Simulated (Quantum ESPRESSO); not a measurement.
# Strain and the band edges of LaP (invented, zincblende type)

Aim: how do the band edges of LaP (invented, zincblende type) move and split under small strains? The cell was relaxed beforehand at this level; its volume lies 25.8 % under that of the starting entry.

Program: Quantum ESPRESSO 7.5. Level of theory: DFT PBE, scalar-relativistic, plane waves, SSSP efficiency pseudopotentials. Results are calculated unless marked as measured.

## (1) The starting structure

The structure is cubic, space group F-43m (No. 216). The conventional cell has a = 6.628 Å, b = 6.628 Å, c = 6.628 Å, α = 90.00°, β = 90.00°, γ = 90.00°. La has 4 P at 2.87 Å nearest. Nearest to P lie 4 La at 2.87 Å. Farther neighbours are not listed.

## (2) Ground state

The self-consistent density of the unstrained cell, on which its band runs build.

scf.in reads:

```
&control
   calculation = 'scf'
   prefix = 'x'
   outdir = './tmp'
   pseudo_dir = './pseudo'
   tprnfor = .true.
   tstress = .true.
/
&system
   ibrav = 0
   nat = 2
   ntyp = 2
   ecutwfc = 45.0
   ecutrho = 360.0
   occupations = 'fixed'
   nbnd = 10
/
&electrons
   conv_thr = 1.0d-12
   mixing_beta = 0.7
   electron_maxstep = 100
/
ATOMIC_SPECIES
 La    138.9055  La.upf
 P      30.9738  P.upf
CELL_PARAMETERS angstrom
     0.000000000    3.314204401    3.314204401
     3.314204401    0.000000000    3.314204401
     3.314204401    3.314204401    0.000000000
ATOMIC_POSITIONS crystal
 La     0.000000000   0.000000000   0.000000000
 P      0.250000000   0.250000000   0.250000000
K_POINTS automatic
 6 6 6 0 0 0
```

Launch:

```sh
OMP_NUM_THREADS=1 mpirun -n 4 pw.x -nk 4 -in scf.in > scf.out
```

Log:

```text
Program PWSCF v.7.5

     This program is part of the open-source Quantum ESPRESSO suite
     for quantum simulation of materials; please cite
         "P. Giannozzi et al., J. Phys.:Condens. Matter 21 395502 (2009);
         "P. Giannozzi et al., J. Phys.:Condens. Matter 29 465901 (2017);
         "P. Giannozzi et al., J. Chem. Phys. 152 154105 (2020);
     in publications or presentations arising from this work. More details at

     file La.upf: wavefunction(s)  6S 0P 5D 0D 4F 0F renormalized
[...]
Computing stress (Cartesian axis) and pressure

     negative rho (up, down):  8.813E-05 0.000E+00
          total   stress  (Ry/bohr**3)                   (kbar)     P=       -0.05
  -0.00000033  -0.00000000   0.00000000           -0.05       -0.00        0.00
  -0.00000000  -0.00000033   0.00000000           -0.00       -0.05        0.00
   0.00000000   0.00000000  -0.00000033            0.00        0.00       -0.05

     Writing all to output data dir ./tmp/x.save/ :
     XML data file, charge density, pseudopotentials, collected wavefunctions

   JOB DONE.
[key lines of the parts left out:]
!    total energy              =    -472.44026764 Ry
convergence has been achieved in  36 iterations
```

Wall time 28 s (4 MPI ranks of Arm Neoverse V2, shared host); peak memory 0.2 GiB.

Numbers from this step:

```yaml
free_energy: -6427.8773 eV
energy_per_atom: -3213.9387 eV
volume_per_atom: 36.40 Å³
pressure: -0.005 GPa
gap_on_the_ground_state_mesh: 1.548 eV
```

At this level the gap is 1.55 eV on the k-mesh of the self-consistent run, which can miss the band edges.

## (3) Curvature at the band edges

Central differences along 13 directions give the curvature at each extremum. Two step lengths are used, which the caption names.

bands.in reads:

```
&control
  verbosity = 'high'
   calculation = 'bands'
   prefix = 'x'
   outdir = './tmp'
   pseudo_dir = './pseudo'
/
&system
  nbnd = 16
   ibrav = 0
   nat = 2
   ntyp = 2
   ecutwfc = 45.0
   ecutrho = 360.0
   occupations = 'fixed'
/
&electrons
  diago_full_acc = .true.
  diago_thr_init = 1.0d-9
   conv_thr = 1.0d-12
   mixing_beta = 0.7
   electron_maxstep = 100
/
ATOMIC_SPECIES
 La    138.9055  La.upf
 P      30.9738  P.upf
CELL_PARAMETERS angstrom
     0.000000000    3.314204401    3.314204401
     3.314204401    0.000000000    3.314204401
     3.314204401    3.314204401    0.000000000
ATOMIC_POSITIONS crystal
 La     0.000000000   0.000000000   0.000000000
 P      0.250000000   0.250000000   0.250000000
K_POINTS crystal
 212
   0.000000000  0.386233361 -0.386233361 1
   0.000000000  0.407332242 -0.365134481 1
   0.021098881  0.386233361 -0.365134481 1
   0.021098881  0.407332242 -0.386233361 1
   0.014919161  0.401152523 -0.356395038 1
  -0.014919161  0.401152523 -0.386233361 1
   0.014919161  0.416071684 -0.371314200 1
  -0.014919161  0.386233361 -0.371314200 1
      [... 204 more points cut here ...]
```

Launch:

```sh
OMP_NUM_THREADS=1 mpirun -n 4 pw.x -nk 4 -in bands.in > bands.out
```

Log:

```text
[banner, memory and clock lines left out]
Program PWSCF v.7.5

     file La.upf: wavefunction(s)  6S 0P 5D 0D 4F 0F renormalized

     Atomic positions and unit cell read from directory:
     ./tmp/x.save/

     Message from routine setup:
     using ibrav=0 with symmetry is DISCOURAGED, use correct ibrav instead

     G-vector sticks info

     bravais-lattice index     =            0
     lattice parameter (alat)  =       8.8571  a.u.
     unit-cell volume          =     491.3200 (a.u.)^3
     number of atoms/cell      =            2
[...]
k = 0.0298-0.5462 0.5462 (  2507 PWs)   bands (ev):

   -26.1567 -10.1171  -9.9610  -9.9061  -1.9554   4.1372   5.3696   5.4462
[...]
k =-0.0000-0.5164 0.5462 (  2506 PWs)   bands (ev):

[...]
k =-0.0000-0.5462 0.5761 (  2506 PWs)   bands (ev):

[...]
[... levels at further points cut ...]
          k =-0.6727 0.3100-0.0345 (  2497 PWs)   bands (ev):

   -26.1564 -10.1044  -9.9670  -9.9203  -1.9426   4.4483   4.8316   5.6619
     7.2211   8.2448   8.4498   8.5422   8.6202   8.7152   8.8118   8.8837

     XML data file, pseudopotentials, collected wavefunctions
```

The job ended after 61 s (4 MPI ranks; peak memory 0.19 GiB).

This step gave:

* gap: 1.522 eV
* least direct gap at the extrema: 1.522 eV

Principal masses from central differences at 0.008 and 0.03 1/Å; none where several bands meet, where no mass tensor could be fitted or where the gap at the point is too small for a parabola; 0.04 and 0.08 1/Å away from Γ, extrapolated to zero step, since the plane-wave count jumps with k; further search points (duplicates, points on the flank of a listed extremum, points without a mass tensor) are left out. Band extrema:

```csv
band,point,k1,k2,k3,valleys in the zone,degeneracy,E - E_VBM (eV),direct gap there (eV),m1 (m_e),m2 (m_e),m3 (m_e),DOS mass of one valley (m_e),conductivity mass (m_e),non-parabolicity (1/eV)
conduction,"(0,-0.61,-0.39)",0,0.3862,-0.3862,12,1,1.523,1.753,0.498,0.694,5.91,1.27,0.829,-
conduction,W,0.25,-0.5,-0.25,6,1,1.522,1.522,1.34,1.34,3.64,1.87,1.7,-
valence,"(0.24,-0.5,-0.26)",0.2436,-0.5,-0.2564,12,1,0,1.522,0.783,0.791,51,3.16,1.17,-
```

The refined gap is 1.522 eV, 26 meV under the value on the ground-state mesh, which misses an extremum. Spin–orbit coupling is left out, and with these heavy atoms it can move the edges and change the masses.

## (4) Ground state of the strained cell: uniform, +1 %

Uniform scaling of the cell gives the volume potentials and the stiffness against it.

The cell differs from the one that the last finished run ended in (a 4.687 → 4.734 Å, b 4.687 → 4.734 Å, c 4.687 → 4.734 Å).

Edit scf.in of step 2 so:

```diff
@@ -18,3 +18,3 @@
 &electrons
-   conv_thr = 1.0d-12
+   conv_thr = 1.0d-10
    mixing_beta = 0.7
@@ -26,5 +26,5 @@
 CELL_PARAMETERS angstrom
-     0.000000000    3.314204401    3.314204401
-     3.314204401    0.000000000    3.314204401
-     3.314204401    3.314204401    0.000000000
+     0.000000000    3.347346445    3.347346445
+     3.347346445    0.000000000    3.347346445
+     3.347346445    3.347346445    0.000000000
 ATOMIC_POSITIONS crystal
```

Launch:

```sh
OMP_NUM_THREADS=1 mpirun -n 4 pw.x -nk 4 -in scf.in > scf.out
```

Log:

```text
[banner, memory and clock lines left out]
Program PWSCF v.7.5

     file La.upf: wavefunction(s)  6S 0P 5D 0D 4F 0F renormalized
     Message from routine setup:
     using ibrav=0 with symmetry is DISCOURAGED, use correct ibrav instead

     G-vector sticks info

     bravais-lattice index     =            0
     lattice parameter (alat)  =       8.9457  a.u.
     unit-cell volume          =     506.2075 (a.u.)^3
     number of atoms/cell      =            2
[...]
Total force =     0.000000     Total SCF correction =     0.000000

     Computing stress (Cartesian axis) and pressure

     negative rho (up, down):  1.414E-04 0.000E+00
          total   stress  (Ry/bohr**3)                   (kbar)     P=      -13.15
  -0.00008939   0.00000000  -0.00000000          -13.15        0.00       -0.00
   0.00000000  -0.00008939  -0.00000000            0.00      -13.15       -0.00
  -0.00000000  -0.00000000  -0.00008939           -0.00       -0.00      -13.15

     XML data file, charge density, pseudopotentials, collected wavefunctions
[key lines of the parts left out:]
!    total energy              =    -472.43959158 Ry
convergence has been achieved in  29 iterations
```

Run time: 24 s. Hardware: 4 MPI ranks; peak memory 0.31 GiB.

The run ends at a pressure of -1.31 GPa.

## (5) Strained cell: uniform, +1 %

The levels at the band extrema in this cell.

bands.in reads:

```
&control
  verbosity = 'high'
   calculation = 'bands'
   prefix = 'x'
   outdir = './tmp'
   pseudo_dir = './pseudo'
/
&system
  nbnd = 14
   ibrav = 0
   nat = 2
   ntyp = 2
   ecutwfc = 45.0
   ecutrho = 360.0
   occupations = 'fixed'
/
&electrons
  diago_full_acc = .true.
  diago_thr_init = 1.0d-9
   conv_thr = 1.0d-10
   mixing_beta = 0.7
   electron_maxstep = 100
/
ATOMIC_SPECIES
 La    138.9055  La.upf
 P      30.9738  P.upf
CELL_PARAMETERS angstrom
     0.000000000    3.347346445    3.347346445
     3.347346445    0.000000000    3.347346445
     3.347346445    3.347346445    0.000000000
ATOMIC_POSITIONS crystal
 La     0.000000000   0.000000000   0.000000000
 P      0.250000000   0.250000000   0.250000000
K_POINTS crystal
 21
   0.000000000 -0.386233361  0.386233361 1
  -0.386233361  0.000000000  0.386233361 1
  -0.386233361  0.386233361  0.000000000 1
  -0.386233361  0.227533277 -0.386233361 1
  -0.386233361 -0.386233361  0.227533277 1
   0.227533277 -0.386233361 -0.386233361 1
  -0.249999882  0.500000000  0.250000118 1
   0.500000000 -0.249999882  0.250000118 1
      [... 13 more points cut here ...]
```

Launch:

```sh
OMP_NUM_THREADS=1 mpirun -n 4 pw.x -nk 4 -in bands.in > bands.out
```

Log:

```text
[banner, memory and clock lines left out]
Program PWSCF v.7.5

     file La.upf: wavefunction(s)  6S 0P 5D 0D 4F 0F renormalized

     Atomic positions and unit cell read from directory:
     ./tmp/x.save/

     Message from routine setup:
     using ibrav=0 with symmetry is DISCOURAGED, use correct ibrav instead

     G-vector sticks info

     bravais-lattice index     =            0
     lattice parameter (alat)  =       8.9457  a.u.
     unit-cell volume          =     506.2075 (a.u.)^3
     number of atoms/cell      =            2
[...]
k = 0.5462-0.5462-0.0000 (  2590 PWs)   bands (ev):

   -26.5261 -10.4373 -10.3018 -10.2528  -2.2261   3.9226   5.1011   5.1840
     6.9478   8.0147   8.0577   8.1949   8.2416   8.3400

          k = 0.1609-0.7071 0.1609 (  2590 PWs)   bands (ev):

   -26.5261 -10.4373 -10.3018 -10.2528  -2.2261   3.9226   5.1011   5.1840
     6.9478   8.0147   8.0577   8.1949   8.2416   8.3400

     [... levels at further points cut ...]
          k =-0.0000-0.3444 0.7071 (  2580 PWs)   bands (ev):

   -26.5259 -10.4243 -10.3079 -10.2673  -2.2128   4.3188   4.4808   5.4025
     6.9426   7.9184   8.0899   8.1743   8.2450   8.3313

     XML data file, pseudopotentials, collected wavefunctions
```

It took 8.2 s on 4 MPI ranks; peak memory 0.31 GiB.

From the highest filled level of the list; bands 1 to 8 are filled; the first 20 of 21 points. Levels at the listed points:

```
     k1       k2       k3  band 6 (eV)  band 7 (eV)  band 8 (eV)  band 9 (eV)  band 10 (eV)  band 11 (eV)
      0  -0.3862   0.3862        -1.48      -0.3014      -0.2185        1.545         2.612         2.655
-0.3862        0   0.3862        -1.48      -0.3014      -0.2185        1.545         2.612         2.655
-0.3862   0.3862        0        -1.48      -0.3014      -0.2185        1.545         2.612         2.655
-0.3862   0.2275  -0.3862        -1.48      -0.3014      -0.2185        1.545         2.612         2.655
-0.3862  -0.3862   0.2275        -1.48      -0.3014      -0.2185        1.545         2.612         2.655
 0.2275  -0.3862  -0.3862        -1.48      -0.3014      -0.2185        1.545         2.612         2.655
  -0.25      0.5     0.25       -1.075      -0.9302            0         1.54         2.516         2.687
    0.5    -0.25     0.25       -1.075      -0.9302            0         1.54         2.516         2.687
  -0.25     0.25      0.5       -1.075      -0.9302            0         1.54         2.516         2.687
-0.0713  -0.4202    0.349       -1.434      -0.4472      -0.1228        1.549         2.585          2.67
-0.4202  -0.0713    0.349       -1.434      -0.4472      -0.1228        1.549         2.585          2.67
-0.0713    0.349  -0.4202       -1.434      -0.4472      -0.1228        1.549         2.585          2.67
-0.4202    0.349  -0.0713       -1.434      -0.4472      -0.1228        1.549         2.585          2.67
  0.349  -0.0713  -0.4202       -1.434      -0.4472      -0.1228        1.549         2.585          2.67
  0.349  -0.4202  -0.0713       -1.434      -0.4472      -0.1228        1.549         2.585          2.67
-0.2436      0.5   0.2564       -1.084      -0.9217            0         1.54         2.516         2.687
    0.5  -0.2436   0.2564       -1.084      -0.9217            0         1.54         2.516         2.687
-0.2436   0.2564      0.5       -1.084      -0.9217            0         1.54         2.516         2.687
    0.5   0.2564  -0.2436       -1.084      -0.9217            0         1.54         2.516         2.687
 0.2564  -0.2436      0.5       -1.084      -0.9217            0         1.54         2.516         2.687
```

## (6) Ground state of the strained cell: uniform, -1 %

The opposite sign, so that central differences cancel the even orders.

The cell differs from the one that the last finished run ended in (a 4.734 → 4.640 Å, b 4.734 → 4.640 Å, c 4.734 → 4.640 Å).

Edit scf.in of step 4 so:

```diff
@@ -26,5 +26,5 @@
 CELL_PARAMETERS angstrom
-     0.000000000    3.347346445    3.347346445
-     3.347346445    0.000000000    3.347346445
-     3.347346445    3.347346445    0.000000000
+     0.000000000    3.281062357    3.281062357
+     3.281062357    0.000000000    3.281062357
+     3.281062357    3.281062357    0.000000000
 ATOMIC_POSITIONS crystal
```

Launch:

```sh
OMP_NUM_THREADS=1 mpirun -n 4 pw.x -nk 4 -in scf.in > scf.out
```

Log:

```text
[banner, memory and clock lines left out]
Program PWSCF v.7.5

     file La.upf: wavefunction(s)  6S 0P 5D 0D 4F 0F renormalized
     Message from routine setup:
     using ibrav=0 with symmetry is DISCOURAGED, use correct ibrav instead

     G-vector sticks info

     bravais-lattice index     =            0
     lattice parameter (alat)  =       8.7686  a.u.
     unit-cell volume          =     476.7273 (a.u.)^3
     number of atoms/cell      =            2
[...]
Total force =     0.000000     Total SCF correction =     0.000000

     Computing stress (Cartesian axis) and pressure

     negative rho (up, down):  8.397E-05 0.000E+00
          total   stress  (Ry/bohr**3)                   (kbar)     P=       14.73
   0.00010012  -0.00000000  -0.00000000           14.73       -0.00       -0.00
  -0.00000000   0.00010012  -0.00000000           -0.00       14.73       -0.00
  -0.00000000  -0.00000000   0.00010012           -0.00       -0.00       14.73

     XML data file, charge density, pseudopotentials, collected wavefunctions
[key lines of the parts left out:]
!    total energy              =    -472.43954926 Ry
convergence has been achieved in  32 iterations
```

It took 26 s on 4 MPI ranks; peak memory 0.31 GiB.

The run ends at a pressure of 1.47 GPa.

## (7) Strained cell: uniform, -1 %

Edit bands.in of step 5 so:

```diff
@@ -27,5 +27,5 @@
 CELL_PARAMETERS angstrom
-     0.000000000    3.347346445    3.347346445
-     3.347346445    0.000000000    3.347346445
-     3.347346445    3.347346445    0.000000000
+     0.000000000    3.281062357    3.281062357
+     3.281062357    0.000000000    3.281062357
+     3.281062357    3.281062357    0.000000000
 ATOMIC_POSITIONS crystal
```

Launch:

```sh
OMP_NUM_THREADS=1 mpirun -n 4 pw.x -nk 4 -in bands.in > bands.out
```

Log:

```text
[banner, memory and clock lines left out]
Program PWSCF v.7.5

     file La.upf: wavefunction(s)  6S 0P 5D 0D 4F 0F renormalized

     Atomic positions and unit cell read from directory:
     ./tmp/x.save/

     Message from routine setup:
     using ibrav=0 with symmetry is DISCOURAGED, use correct ibrav instead

     G-vector sticks info

     bravais-lattice index     =            0
     lattice parameter (alat)  =       8.7686  a.u.
     unit-cell volume          =     476.7273 (a.u.)^3
     number of atoms/cell      =            2
[...]
k = 0.5462-0.5462-0.0000 (  2428 PWs)   bands (ev):

   -25.7766  -9.7925  -9.6143  -9.5514  -1.6658   4.3593   5.6665   5.7331
     7.4732   8.7148   8.7615   8.9465   8.9983   9.1186

          k = 0.1609-0.7071 0.1609 (  2428 PWs)   bands (ev):

   -25.7766  -9.7925  -9.6143  -9.5514  -1.6658   4.3593   5.6665   5.7331
     7.4732   8.7148   8.7615   8.9465   8.9983   9.1186

     [... levels at further points cut ...]
          k =-0.0000-0.3444 0.7071 (  2434 PWs)   bands (ev):

   -25.7762  -9.7764  -9.6217  -9.5703  -1.6485   4.7836   4.9833   5.9753
     7.4792   8.5662   8.8156   8.9178   9.0062   9.1108

     XML data file, pseudopotentials, collected wavefunctions
```

Elapsed: 7.8 s, on 4 MPI ranks; peak memory 0.31 GiB.

From the highest filled level of the list; bands 1 to 8 are filled; the first 20 of 21 points. Levels at the listed points:

| k1 | k2 | k3 | band 6 (eV) | band 7 (eV) | band 8 (eV) | band 9 (eV) | band 10 (eV) | band 11 (eV) |
| --- | --- | --- | --- | --- | --- | --- | --- | --- |
| 0 | -0.3862 | 0.3862 | -1.616 | -0.3089 | -0.2422 | 1.498 | 2.74 | 2.786 |
| -0.3862 | 0 | 0.3862 | -1.616 | -0.3089 | -0.2422 | 1.498 | 2.74 | 2.786 |
| -0.3862 | 0.3862 | 0 | -1.616 | -0.3089 | -0.2422 | 1.498 | 2.74 | 2.786 |
| -0.3862 | 0.2275 | -0.3862 | -1.616 | -0.3089 | -0.2422 | 1.498 | 2.74 | 2.786 |
| -0.3862 | -0.3862 | 0.2275 | -1.616 | -0.3089 | -0.2422 | 1.498 | 2.74 | 2.786 |
| 0.2275 | -0.3862 | -0.3862 | -1.616 | -0.3089 | -0.2422 | 1.498 | 2.74 | 2.786 |
| -0.25 | 0.5 | 0.25 | -1.184 | -1 | 0 | 1.504 | 2.591 | 2.84 |
| 0.5 | -0.25 | 0.25 | -1.184 | -1 | 0 | 1.504 | 2.591 | 2.84 |
| -0.25 | 0.25 | 0.5 | -1.184 | -1 | 0 | 1.504 | 2.591 | 2.84 |
| -0.0713 | -0.4202 | 0.349 | -1.566 | -0.4783 | -0.1292 | 1.504 | 2.695 | 2.812 |
| -0.4202 | -0.0713 | 0.349 | -1.566 | -0.4783 | -0.1292 | 1.504 | 2.695 | 2.812 |
| -0.0713 | 0.349 | -0.4202 | -1.566 | -0.4783 | -0.1292 | 1.504 | 2.695 | 2.812 |
| -0.4202 | 0.349 | -0.0713 | -1.566 | -0.4783 | -0.1292 | 1.504 | 2.695 | 2.812 |
| 0.349 | -0.0713 | -0.4202 | -1.566 | -0.4783 | -0.1292 | 1.504 | 2.695 | 2.812 |
| 0.349 | -0.4202 | -0.0713 | -1.566 | -0.4783 | -0.1292 | 1.504 | 2.695 | 2.812 |
| -0.2436 | 0.5 | 0.2564 | -1.192 | -0.992 | 0 | 1.504 | 2.591 | 2.84 |
| 0.5 | -0.2436 | 0.2564 | -1.192 | -0.992 | 0 | 1.504 | 2.591 | 2.84 |
| -0.2436 | 0.2564 | 0.5 | -1.192 | -0.992 | 0 | 1.504 | 2.591 | 2.84 |
| 0.5 | 0.2564 | -0.2436 | -1.192 | -0.992 | 0 | 1.504 | 2.591 | 2.84 |
| 0.2564 | -0.2436 | 0.5 | -1.192 | -0.992 | 0 | 1.504 | 2.591 | 2.84 |

## (8) Ground state of the strained cell: along z, +1 %

A stretch along z lowers the symmetry: it can split degenerate edges and shift valleys on the z axis against those on x and y.

The cell differs from the one that the last finished run ended in (a 4.640 → 4.710 Å, b 4.640 → 4.710 Å, c 4.640 → 4.687 Å, γ 60.0 → 59.7°).

Edit scf.in of step 6 so:

```diff
@@ -26,5 +26,5 @@
 CELL_PARAMETERS angstrom
-     0.000000000    3.281062357    3.281062357
-     3.281062357    0.000000000    3.281062357
-     3.281062357    3.281062357    0.000000000
+     0.000000000    3.314204401    3.347346445
+     3.314204401    0.000000000    3.347346445
+     3.314204401    3.314204401    0.000000000
 ATOMIC_POSITIONS crystal
```

Launch:

```sh
OMP_NUM_THREADS=1 mpirun -n 4 pw.x -nk 4 -in scf.in > scf.out
```

Log:

```text
[banner, memory and clock lines left out]
Program PWSCF v.7.5

     file La.upf: wavefunction(s)  6S 0P 5D 0D 4F 0F renormalized
     Message from routine setup:
     using ibrav=0 with symmetry is DISCOURAGED, use correct ibrav instead

     G-vector sticks info

     bravais-lattice index     =            0
     lattice parameter (alat)  =       8.9015  a.u.
     unit-cell volume          =     496.2332 (a.u.)^3
     number of atoms/cell      =            2
[...]
Total force =     0.000000     Total SCF correction =     0.000000

     Computing stress (Cartesian axis) and pressure

     negative rho (up, down):  8.899E-05 0.000E+00
          total   stress  (Ry/bohr**3)                   (kbar)     P=       -4.61
  -0.00003005  -0.00000000   0.00000000           -4.42       -0.00        0.00
  -0.00000000  -0.00003005  -0.00000000           -0.00       -4.42       -0.00
  -0.00000000   0.00000000  -0.00003397           -0.00        0.00       -5.00

     XML data file, charge density, pseudopotentials, collected wavefunctions
[key lines of the parts left out:]
!    total energy              =    -472.44018603 Ry
convergence has been achieved in  23 iterations
```

Wall time 25 s (4 MPI ranks); peak memory 0.31 GiB; 99 s of CPU time.

The run ends at a pressure of -0.46 GPa.

(Part 1 of 3 ends here.)

[Launcher and loader lines and one remark on files are left out of these logs.]

[Logs are printed without paths, hosts, clocks, repeated set-up lines and the standing remarks that a program may print on its own settings, such as how far it seeks lower states.]

[Hosts, paths, dates, database ids (printed as entryN), source tags and the programs' standing remarks are cut or masked in the printed files.]
